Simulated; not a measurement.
# H-type MoSSe bilayer (3R stacking) in a perpendicular field, part 2 of 3

What dipole does a perpendicular field induce in the H-type MoSSe bilayer (3R stacking), and does the gap follow? A positive field points along +c.

Plane-wave DFT, PBE-D4, built-in PAW (the session's first sound run).

So far. Step 2 (Relaxation): The lattice constant a goes from 3.250 to 3.218 Å.

## 3. Single point, field 0

A sawtooth potential applies the field, turning back in the middle of the vacuum. With the dipole correction the typed value is the field outside the slab. The induced dipole is small, so the SCF threshold is tight.

The cell differs from the one that the last finished run ended in (c 50.636 → 27.424 Å).

input.yaml reads:

```yaml
crystal:
  lattice:
    - [3.2184290926, 0.0, 0.0]
    - [-1.6092145463, 2.7872413545, 0.0]
    - [0.0, 0.0, 27.4236609643]
  atoms:
    - { symbol: Se, position: [0.3333333333, 0.6666666667, 0.3281837539] }
    - { symbol: Mo, position: [0.0, 0.0, 0.3904683837] }
    - { symbol: S, position: [0.3333333333, 0.6666666667, 0.4462179722] }
    - { symbol: Se, position: [0.6666666667, 0.3333333333, 0.5537613363] }
    - { symbol: Mo, position: [0.3333333333, 0.6666666667, 0.615991125] }
    - { symbol: S, position: [0.6666666667, 0.3333333333, 0.6718162461] }
kpoints:
  mp_grid: { grid: [18, 18, 1] }
  band_path:
    path: [[0, 0, 0], [0.5, 0, 0], [0.33333333, 0.33333333, 0], [0, 0, 0]]
    npoints: 16
hamiltonian:
  xc: pbe
  dispersion: d4
scf:
  occupations: { method: fermi_dirac, width: 0.02585 }
  convergence: { dr2_threshold: 1.0e-10 }
efield:
  axis: 3
  dipole_correction: true
  ramp_position: 0.97
  ramp_width: 0.06
  amplitude: 0
output:
  dos: { projected: true, e_range: [-6, 5] }
  bader: true
  write_potential: true
  write_density: true
  volumetric_format: npy
  elf: true
```

On the command line:

```
$ dft run input.yaml --threads 4 --pin off --max-ram 6144MiB --backend cpu --events-out ev --progress --plain --runs-dir out
```

Numbers of over 12 decimals in the logs are rounded to 6 here.

The program printed:

```text
[...]
Crystal: 6 atoms, lattice volume = 246.005 Å³
Basis set: ecut = 420 eV, 4915 PW (Γ)
Bands: 44, of which v1, the nominal top of the filled ones, is band 36 counted from 1 (35 counted from 0)
Symmetry: 6 space group operations
[...]
k-points: 37 of 324 (time reversal used)
[...]
SCF iter   1: F=—  HF=-22661.341544 eV  |F-HF|=—  |Δ(HF+E_count)|=         —  Δρ=4.43e-3  dr2=1.94e-1  ethr=1.77e-3  p=-0.080 e·Å  D=-5.87e-2 V/Å  ΔV_dip=1.61 eV  dr2_dipole=2.68e-2  V_vac-E_F(+/−)=5.38/3.77 eV  ⟨swp⟩=10.6  Hψ=7524  notcnv=0  defer=6
efield: sawtooth ramp at fractional position 0.9700 (set: `efield.ramp_position`, or a place that a band, a saddle search or an elastic batch's reference lends), width 0.0600; the density the first Hamiltonian is built on has a dipole p = -0.080 e·Å; the dipole correction subtracts the counter field D = -5.87e-2 V/Å, which shifts the + side's vacuum level by +1.61 eV against the − side's; the planar-averaged density in the ramp window peaks in size at 2.0e-5 e/Å³
[...]
SCF iter   2: F=—  HF=-22661.341089 eV  |F-HF|=—  |Δ(HF+E_count)|=   4.55e-4  Δρ=2.99e-3  dr2=1.00e-1  ethr=2.70e-4  p=-0.046 e·Å  D=-3.36e-2 V/Å  ΔV_dip=0.92 eV  dr2_dipole=2.56e-2  V_vac-E_F(+/−)=5.22/4.30 eV  ⟨swp⟩=3.1  Hψ=2617  notcnv=0  defer=91
[...]
SCF iter  14: F=-22661.335238 eV  HF=-22661.335238 eV  |F-HF|=7.64e-11  |Δ(HF+E_count)|=  3.64e-12  Δρ=4.45e-8  dr2=1.05e-11  ethr=1.00e-12  p=-0.066 e·Å  D=-4.83e-2 V/Å  ΔV_dip=1.32 eV  dr2_dipole=8.04e-15  V_vac-E_F(+/−)=5.36/4.04 eV  ⟨swp⟩=2.0  Hψ=3034  notcnv=0
SCF 1 converged in 14 iterations: F = -22661.335238 eV  dr2 = 1.05e-11
[...]
NSCF: frozen V_eff on 49 k-points
efield: sawtooth ramp at fractional position 0.9700 (kept from the solve that this one continues, or follows in the run), width 0.0600; the density the first Hamiltonian is built on has a dipole p = -0.066 e·Å; the dipole correction subtracts the counter field D = -4.83e-2 V/Å, which shifts the + side's vacuum level by +1.32 eV against the − side's; the planar-averaged density in the ramp window peaks in size at 7.0e-6 e/Å³
WARN: The output density's exchange-correlation potential varies sharply where the density is thin. Do not read a vacuum level from v_tot or v_xc, or from such a field of the output density. On a cell that repeats whose density bears no net charge and no dipole along the vacuum's axis use v_es (v_loc + v_h of the components); under efield.dipole_correction with no amplitude use v_es + v_field, which holds any externa [...]
SCF converged after 14 iterations
Free energy (F): -22661.335238 eV
[...]
Internal energy: -22661.335238 eV  (E = F + TS)
E sigma→0 (E₀):  -22661.335238 eV
Fermi energy:    3.091960 eV
Dipole field:    D = -0.048291 V/Å  (p = -0.065652 e·Å, saw-weighted, corrected)
Work function:   Φ+ = 5.3618 eV   Φ− = 4.0375 eV
Levels:          The Fermi level and band energies are counted from a zero that moves with the ramp; work functions are not
[...]
--- Band table (eV; the first three rows and the last of 37) ---
  k-point 0: bands = [... 32 lower, 1.2904, 1.2904, 2.0514, 2.6684, 4.7298, 4.7298, 5.0970, 5.0970, ... 4 higher]
  k-point 1: bands = [... 32 lower, 1.2251, 1.2904, 2.0742, 2.6107, 4.6668, 4.7804, 4.9031, 5.0551, ... 4 higher]
  k-point 2: bands = [... 32 lower, 1.0646, 1.2755, 2.0602, 2.4335, 4.4166, 4.6202, 4.7647, 5.0724, ... 4 higher]
  k-point 36: bands = [... 32 lower, -0.1138, 0.2623, 1.8848, 2.4416, 3.5404, 4.1102, 4.6436, 5.2245, ... 4 higher]
--- Bader charges: 6 sites ---
  site symbol  charge [e]  shift [e]
     0     Se     -0.4732     0.0005
     1     Mo      1.1010     0.0015
     2      S     -0.6423     0.0010
     3     Se     -0.4563     0.0005
     4     Mo      1.1010     0.0015
     5      S     -0.6303     0.0010
  estimated error of the sums over rays = 5.1e-4 e
```

Run time: 51 s. Hardware: 4 threads of Intel Xeon Platinum 8259CL at 2.50GHz (Skylake/Cascade Lake), shared host; peak memory 0.88 GiB.

Reading the cycles: dr2 is the Hartree energy of the density residual (eV), the measure of convergence; HF is the Harris–Foulkes estimate of the energy, which meets the free energy F at convergence.

Numbers from this step:

```
dipole along the normal            : -0.06565 e·Å
gap along the path                 : 0.8720 eV
smallest direct gap along the path : 1.099 eV
step between the vacuum levels     : 1.324 eV
ionisation energy, upper face      : 5.785 eV
electron affinity, upper face      : 4.913 eV
ionisation energy, lower face      : 4.461 eV
gap, the smaller of path and mesh  : 0.8720 eV
```

Running mean over a fixed 2.7 Å (it still follows the layers) of the planar mean; the ramp of the sawtooth is left out. The electron's electrostatic potential energy less the Fermi level by z:

| z (Å) | electron's electrostatic potential energy less the Fermi level (eV) |
| --- | --- |
| 3.5 | 4.04 |
| 4.0 | 4.04 |
| 4.5 | 4.04 |
| 5.0 | 4.03 |
| 5.5 | 4.03 |
| 6.0 | 3.99 |
| 6.5 | 3.81 |
| 7.0 | 3.00 |
| 7.5 | 1.30 |
| 8.0 | -0.604 |
| 8.5 | -2.53 |
| 9.0 | -5.11 |
| 9.5 | -8.75 |
| 10.0 | -10.7 |
| 10.5 | -11.1 |
| 11.0 | -11.5 |
| 11.5 | -11.2 |
| 12.0 | -8.12 |
| 12.5 | -4.30 |
| 13.0 | -2.14 |
| 13.5 | -1.21 |
| 14.0 | -0.798 |
| 14.5 | -1.56 |
| 15.0 | -3.46 |
| 15.5 | -6.90 |
| 16.0 | -9.76 |
| 16.5 | -10.4 |
| 17.0 | -10.8 |
| 17.5 | -10.9 |
| 18.0 | -8.93 |
| 18.5 | -4.91 |
| 19.0 | -1.76 |
| 19.5 | 0.579 |
| 20.0 | 3.02 |
| 20.5 | 4.74 |
| 21.0 | 5.24 |
| 21.5 | 5.33 |
| 22.0 | 5.36 |
| 22.5 | 5.36 |
| 23.0 | 5.36 |
| 23.5 | 5.36 |
| 24.0 | 5.36 |

The density of states has structure finer than the step of the table below, so its rows give means over 0.25 eV, whole bins alone (the curve runs from -6 to 2.22 eV). Peaks (eV: height): -4.510: 14.1, -4.320: 14.9, -4.240: 11.2, -2.550: 11.3, 1.310: 11.3, 1.910: 12.2, 1.970: 11.8.

Density of states against energy, zero at the Fermi level of the run, which the smearing sets inside the gap; means over each step:

energy (eV), density of states (states/eV a cell) and a bar:
```
    -5.75        4.2 ###############
    -5.50        5.6 #####################
    -5.25        2.5 #########
    -5.00        5.6 ####################
    -4.75        2.5 #########
    -4.50        7.1 ##########################
    -4.25        7.6 ############################
    -4.00        3.9 ##############
    -3.75        5.9 ######################
    -3.50        4.7 #################
    -3.25        3.4 #############
    -3.00        6.0 ######################
    -2.75        5.2 ###################
    -2.50        5.9 ######################
    -2.25        5.9 ######################
    -2.00        4.3 ################
    -1.75        5.1 ###################
    -1.50        3.5 #############
    -1.25        4.4 ################
    -1.00        3.0 ###########
    -0.75        1.1 ####
    -0.50        0.3 #
    -0.25        0.0 
     0.00        0.0 
     0.25        0.0 
     0.50        1.4 #####
     0.75        4.3 ################
     1.00        3.8 ##############
     1.25        7.6 ############################
     1.50        5.9 ######################
     1.75        5.9 ######################
     2.00        8.1 ##############################
```

Projected DOS per atom over height of the atomic layer and energy from the Fermi level. Layers: Se Mo S Se Mo S from below.

Values in states/eV, 22 rows by 6 columns, each cell a mean:
```
0.55 1.30 0.62 0.80 2.84 0.98
0.48 1.48 0.72 0.53 2.30 0.41
0.75 2.81 0.65 0.53 1.65 0.27
0.70 2.48 0.35 0.09 0.23 0.04
0.39 1.01 0.17 0.04 0.09 0.01
0.00 0.00 0.00 0.00 0.00 0.00
0.00 0.00 0.00 0.00 0.00 0.00
0.00 0.04 0.05 0.08 0.37 0.08
0.01 0.14 0.12 0.36 1.54 0.59
0.16 0.85 0.26 0.51 1.46 0.71
0.43 1.81 0.66 0.78 0.60 0.43
0.58 0.73 0.39 1.18 1.06 0.82
1.19 0.93 0.61 1.32 0.83 1.05
1.35 1.12 1.02 0.60 0.80 0.76
0.86 0.49 0.67 0.43 0.80 0.66
0.51 0.92 0.75 0.81 1.27 1.27
0.53 0.89 0.75 0.65 0.70 0.80
0.98 1.22 1.35 1.03 1.04 1.29
0.69 0.67 0.66 0.69 0.68 0.72
1.10 1.12 1.34 0.30 0.30 0.35
0.48 0.39 0.43 0.81 1.06 1.26
0.52 0.37 0.41 0.96 0.87 0.66
```
Columns: height of the atomic layer (Å) from 9 to 18.4 (not evenly spaced); rows upwards: energy from the Fermi level (eV) from -5.96 to 2.14.

Electronic bands along the path, in eV, zero at the Fermi level of the run, which the smearing sets inside the gap:

| point | band 33 | band 34 | band 35 | band 36 | band 37 | band 38 | band 39 | band 40 |
| --- | --- | --- | --- | --- | --- | --- | --- | --- |
| Γ | -1.80 | -1.80 | -1.04 | -0.42 | 1.64 | 1.64 | 2.00 | 2.00 |
| halfway | -2.16 | -2.04 | -1.74 | -1.33 | 0.71 | 1.16 | 1.30 | 1.74 |
| M | -1.93 | -1.85 | -1.34 | -1.28 | 0.97 | 1.37 | 1.53 | 1.90 |
| halfway | -2.93 | -2.58 | -1.44 | -0.88 | 0.84 | 1.39 | 1.67 | 2.04 |
| K | -3.21 | -2.83 | -1.21 | -0.65 | 0.45 | 1.02 | 1.55 | 2.13 |
| halfway | -2.35 | -1.86 | -1.78 | -1.24 | 0.49 | 1.01 | 1.17 | 1.58 |
| Γ | -1.80 | -1.80 | -1.04 | -0.42 | 1.64 | 1.64 | 2.00 | 2.00 |

Electrostatic potential energy in the ca plane at fractional y = 0.667, with atoms of Se and S and Mo within 0.2 Å of it. With pseudopotentials it is smooth inside the atoms' cores, unlike the true potential.

Ten even steps from '0' (-43 eV) to '9' (8 eV), each cell a mean:
```
99999999999999999886567899999998668888888778
99999999999999999886567899999998668888888778
99999999999999877887778888999998888876688889
99999999999997555578887533699999988620147999
99999999999986677568986122389999997300016999
99999999999986677568985122389999997300016999
99999999999997555578887422589999998510047999
99999999999999766787778877899999888865678889
```
Columns run along c (16.0 Å, from fractional 0.13 to 0.71 of the cell; values clipped at the 3rd and 97th percentile), rows up along a (3.2 Å). Atoms in or near the plane, at fractional coordinates: Se at (0.33, 0.33), S at (0.45, 0.33), Mo at (0.62, 0.33).

Valence density in the ca plane at fractional y = 0.667, with atoms of Se and S and Mo within 0.2 Å of it. It is the smooth field of the valence electrons, not physical close to the nuclei.

Values in e/Å³, 5 rows by 16 columns, each cell a mean:
```
 0  0  0  0  0  0  0  1  0  0  0  0  0  0  0  0
 0  0  0  0  0  0  0  0  0  0  0  0  0  1  0  0
 0  0  0  0  0  7  2  0  1  1  0  0  0  4  2  0
 0  0  0  0  0 14  3  0  1  1  0  0  1  5  2  0
 0  0  0  0  0  1  1  0  1  1  0  0  0  1  1  0
```
Columns run along c (16.0 Å, from fractional 0.13 to 0.71 of the cell), rows up along a (3.2 Å). Atoms in or near the plane, at fractional coordinates: Se at (0.33, 0.33), S at (0.45, 0.33), Mo at (0.62, 0.33).

ELF in the ca plane at fractional y = 0.667, with atoms of Se and S and Mo within 0.2 Å of it. It is the smooth field of the valence electrons, not physical close to the nuclei.

Values, 5 rows by 16 columns, each cell a mean:
```
0.00 0.00 0.00 0.00 0.00 0.02 0.15 0.30 0.22 0.24 0.25 0.09 0.43 0.71 0.50 0.30
0.00 0.00 0.00 0.00 0.01 0.16 0.50 0.59 0.29 0.27 0.60 0.36 0.30 0.64 0.39 0.28
0.00 0.00 0.00 0.00 0.06 0.55 0.84 0.57 0.47 0.47 0.59 0.80 0.10 0.28 0.42 0.64
0.00 0.00 0.00 0.00 0.08 0.62 0.84 0.41 0.47 0.49 0.38 0.85 0.09 0.18 0.47 0.62
0.00 0.00 0.00 0.00 0.02 0.31 0.72 0.71 0.38 0.35 0.76 0.58 0.19 0.52 0.35 0.41
```
Columns run along c (16.0 Å, from fractional 0.07 to 0.65 of the cell), rows up along a (3.2 Å). Atoms in or near the plane, at fractional coordinates: Se at (0.33, 0.33), S at (0.45, 0.33), Mo at (0.62, 0.33).

The gap is 0.87 eV, with the valence edge 5.79 eV and the conduction edge 4.91 eV under the upper vacuum level.

## 4. Single point, field 0.03 V/Å

input.yaml: that of step 3 with these lines changed.

```diff
@@ -28,6 +28,4 @@
   ramp_width: 0.06
-  amplitude: 0
+  amplitude: 0.03
 output:
-  dos: { projected: true, e_range: [-6, 5] }
-  bader: true
   write_potential: true
@@ -35,2 +33 @@
   volumetric_format: npy
-  elf: true
```

The program printed:

```text
[...]
Crystal: 6 atoms, lattice volume = 246.005 Å³
Basis set: ecut = 420 eV, 4915 PW (Γ)
Bands: 44, of which v1, the nominal top of the filled ones, is band 36 counted from 1 (35 counted from 0)
Symmetry: 6 space group operations
[...]
k-points: 37 of 324 (time reversal used)
[...]
k-point 0: bands = [... 32 lower, 1.3001, 1.3001, 2.0532, 2.6722, 4.7183, 4.7183, 5.0830, 5.0830, ... 4 higher]
  k-point 1: bands = [... 32 lower, 1.2348, 1.2970, 2.0766, 2.6148, 4.6549, 4.7692, 4.8891, 5.0409, ... 4 higher]
  k-point 2: bands = [... 32 lower, 1.0741, 1.2776, 2.0615, 2.4399, 4.4016, 4.6101, 4.7531, 5.0741, ... 4 higher]
  k-point 36: bands = [... 32 lower, -0.1180, 0.2728, 1.8720, 2.4513, 3.5277, 4.1200, 4.6322, 5.2343, ... 4 higher]
[key lines of the parts left out:]
SCF converged after 15 iterations
Free energy (F): -22661.333509 eV
Fermi energy:    3.087722 eV
Dipole field:    D = -0.036480 V/Å  (p = -0.049595 e·Å, saw-weighted, corrected)
```

Run time: 29 s. Hardware: 4 threads; peak memory 0.85 GiB.

The dipole is -0.0496 e·Å, 0.0161 e·Å from its value without field, and the gap 0.856 eV.

## 5. Atoms held, field -0.03 V/Å

input.yaml: that of step 4 with these lines changed.

```diff
@@ -28,3 +28,3 @@
   ramp_width: 0.06
-  amplitude: 0.03
+  amplitude: -0.03
 output:
```

The program printed:

```text
[...]
Crystal: 6 atoms, lattice volume = 246.005 Å³
Basis set: ecut = 420 eV, 4915 PW (Γ)
Bands: 44, of which v1, the nominal top of the filled ones, is band 36 counted from 1 (35 counted from 0)
Symmetry: 6 space group operations
[...]
k-points: 37 of 324 (time reversal used)
[...]
k-point 0: bands = [... 32 lower, 1.2806, 1.2806, 2.0493, 2.6649, 4.7413, 4.7413, 5.1109, 5.1109, ... 4 higher]
  k-point 1: bands = [... 32 lower, 1.2154, 1.2838, 2.0715, 2.6069, 4.6787, 4.7915, 4.9170, 5.0693, ... 4 higher]
  k-point 2: bands = [... 32 lower, 1.0550, 1.2733, 2.0586, 2.4275, 4.4315, 4.6303, 4.7762, 5.0637, ... 4 higher]
  k-point 36: bands = [... 32 lower, -0.1091, 0.2517, 1.8976, 2.4318, 3.5532, 4.1004, 4.6549, 5.2144, ... 4 higher]
[key lines of the parts left out:]
SCF converged after 15 iterations
Free energy (F): -22661.337448 eV
Fermi energy:    3.096255 eV
Dipole field:    D = -0.060091 V/Å  (p = -0.081694 e·Å, saw-weighted, corrected)
```

The job ended after 28 s (4 threads; peak memory 0.84 GiB; 1.8 min of CPU time).

The dipole is -0.0817 e·Å, -0.0160 e·Å from its value without field, and the gap 0.888 eV.

## 6. Single point, field 0.15 V/Å

input.yaml: that of step 5 with these lines changed.

```diff
@@ -28,3 +28,3 @@
   ramp_width: 0.06
-  amplitude: -0.03
+  amplitude: 0.15
 output:
```

The program printed:

```text
[...]
Crystal: 6 atoms, lattice volume = 246.005 Å³
Basis set: ecut = 420 eV, 4915 PW (Γ)
Bands: 44, of which v1, the nominal top of the filled ones, is band 36 counted from 1 (35 counted from 0)
Symmetry: 6 space group operations
[...]
k-points: 37 of 324 (time reversal used)
[...]
k-point 0: bands = [... 32 lower, 1.3380, 1.3380, 2.0578, 2.6893, 4.6717, 4.6717, 5.0268, 5.0268, ... 4 higher]
  k-point 1: bands = [... 32 lower, 1.2724, 1.3225, 2.0836, 2.6337, 4.6065, 4.7239, 4.8329, 4.9838, ... 4 higher]
  k-point 2: bands = [... 32 lower, 1.1110, 1.2852, 2.0641, 2.4680, 4.3409, 4.5683, 4.7060, 5.0204, ... 4 higher]
  k-point 36: bands = [... 32 lower, -0.1308, 0.3140, 1.8204, 2.4893, 3.4763, 4.1580, 4.5857, 5.1816, ... 4 higher]
[key lines of the parts left out:]
SCF converged after 17 iterations
Free energy (F): -22661.331412 eV
Fermi energy:    3.071406 eV
Dipole field:    D = 0.010783 V/Å  (p = 0.014659 e·Å, saw-weighted, corrected)
```

Wall time 26 s (4 threads); peak memory 0.85 GiB; 100 s of CPU time.

The dipole is 0.0147 e·Å, 0.0803 e·Å from its value without field, and the gap 0.787 eV.

## 7. Atoms held, field 0.25 V/Å

input.yaml: that of step 6 with these lines changed.

```diff
@@ -28,3 +28,3 @@
   ramp_width: 0.06
-  amplitude: 0.15
+  amplitude: 0.25
 output:
```

The program printed:

```text
[...]
Crystal: 6 atoms, lattice volume = 246.005 Å³
Basis set: ecut = 420 eV, 4915 PW (Γ)
Bands: 44, of which v1, the nominal top of the filled ones, is band 36 counted from 1 (35 counted from 0)
Symmetry: 6 space group operations
[...]
k-points: 37 of 324 (time reversal used)
[...]
k-point 0: bands = [... 32 lower, 1.3683, 1.3683, 2.0587, 2.7060, 4.6323, 4.6323, 4.9797, 4.9797, ... 4 higher]
  k-point 1: bands = [... 32 lower, 1.3026, 1.3426, 2.0867, 2.6520, 4.5655, 4.6855, 4.7855, 4.9359, ... 4 higher]
  k-point 2: bands = [... 32 lower, 1.1406, 1.2902, 2.0639, 2.4941, 4.2895, 4.5326, 4.6660, 4.9751, ... 4 higher]
  k-point 36: bands = [... 32 lower, -0.1363, 0.3475, 1.7770, 2.5198, 3.4331, 4.1886, 4.5460, 5.1373, ... 4 higher]
[key lines of the parts left out:]
SCF converged after 17 iterations
Free energy (F): -22661.335558 eV
Fermi energy:    3.058531 eV
Dipole field:    D = 0.050218 V/Å  (p = 0.068272 e·Å, saw-weighted, corrected)
```

Run time: 27 s. Hardware: 4 threads; peak memory 0.86 GiB; 1.7 min of CPU time.

The dipole is 0.0683 e·Å, 0.134 e·Å from its value without field, and the gap 0.727 eV.

## 8. Single point, field -0.25 V/Å

input.yaml: that of step 7 with these lines changed.

```diff
@@ -28,4 +28,6 @@
   ramp_width: 0.06
-  amplitude: 0.25
+  amplitude: -0.25
 output:
+  dos: { projected: true, e_range: [-6, 5] }
+  bader: true
   write_potential: true
@@ -33 +35,2 @@
   volumetric_format: npy
+  elf: true
```

The program printed:

```text
[...]
Crystal: 6 atoms, lattice volume = 246.005 Å³
Basis set: ecut = 420 eV, 4915 PW (Γ)
Bands: 44, of which v1, the nominal top of the filled ones, is band 36 counted from 1 (35 counted from 0)
Symmetry: 6 space group operations
[...]
k-points: 37 of 324 (time reversal used)
[...]
k-point 36: bands = [... 32 lower, -0.0642, 0.1722, 1.9902, 2.3572, 3.6453, 4.0255, 4.7346, 5.1376, ... 4 higher]
--- Bader charges: 6 sites ---
  site symbol  charge [e]  shift [e]
     0     Se     -0.4610     0.0005
     1     Mo      1.1006     0.0015
     2      S     -0.6480     0.0010
     3     Se     -0.4500     0.0005
     4     Mo      1.1002     0.0015
     5      S     -0.6418     0.0010
  estimated error of the sums over rays = 5.1e-4 e
[key lines of the parts left out:]
SCF converged after 16 iterations
Free energy (F): -22661.368362 eV
Fermi energy:    3.128983 eV
Dipole field:    D = -0.146610 V/Å  (p = -0.199317 e·Å, saw-weighted, corrected)
```

The job ended after 43 s (4 threads; peak memory 0.86 GiB).

The dipole is -0.199 e·Å, -0.134 e·Å from its value without field, and the gap 0.998 eV.

(Part 2 of 3 ends here.)

[Logs are printed without paths, hosts, clocks, repeated set-up lines and the standing remarks that a program may print on its own settings, such as how far it seeks lower states.]

[Hosts, paths, dates, database ids (printed as entryN), source tags and the programs' standing remarks are cut or masked in the printed files.]

[Maps of the electrostatic potential energy from the program leave out the sawtooth potential of an applied field or a dipole correction, so their vacuum need not be flat; planar profiles and work functions include it.]

[The density of states shown here was stored with 400 of the rows of the run's finer table, so its peaks can read low, often by over a quarter, or be missed, and its means over a window can be off by a tenth or more.]
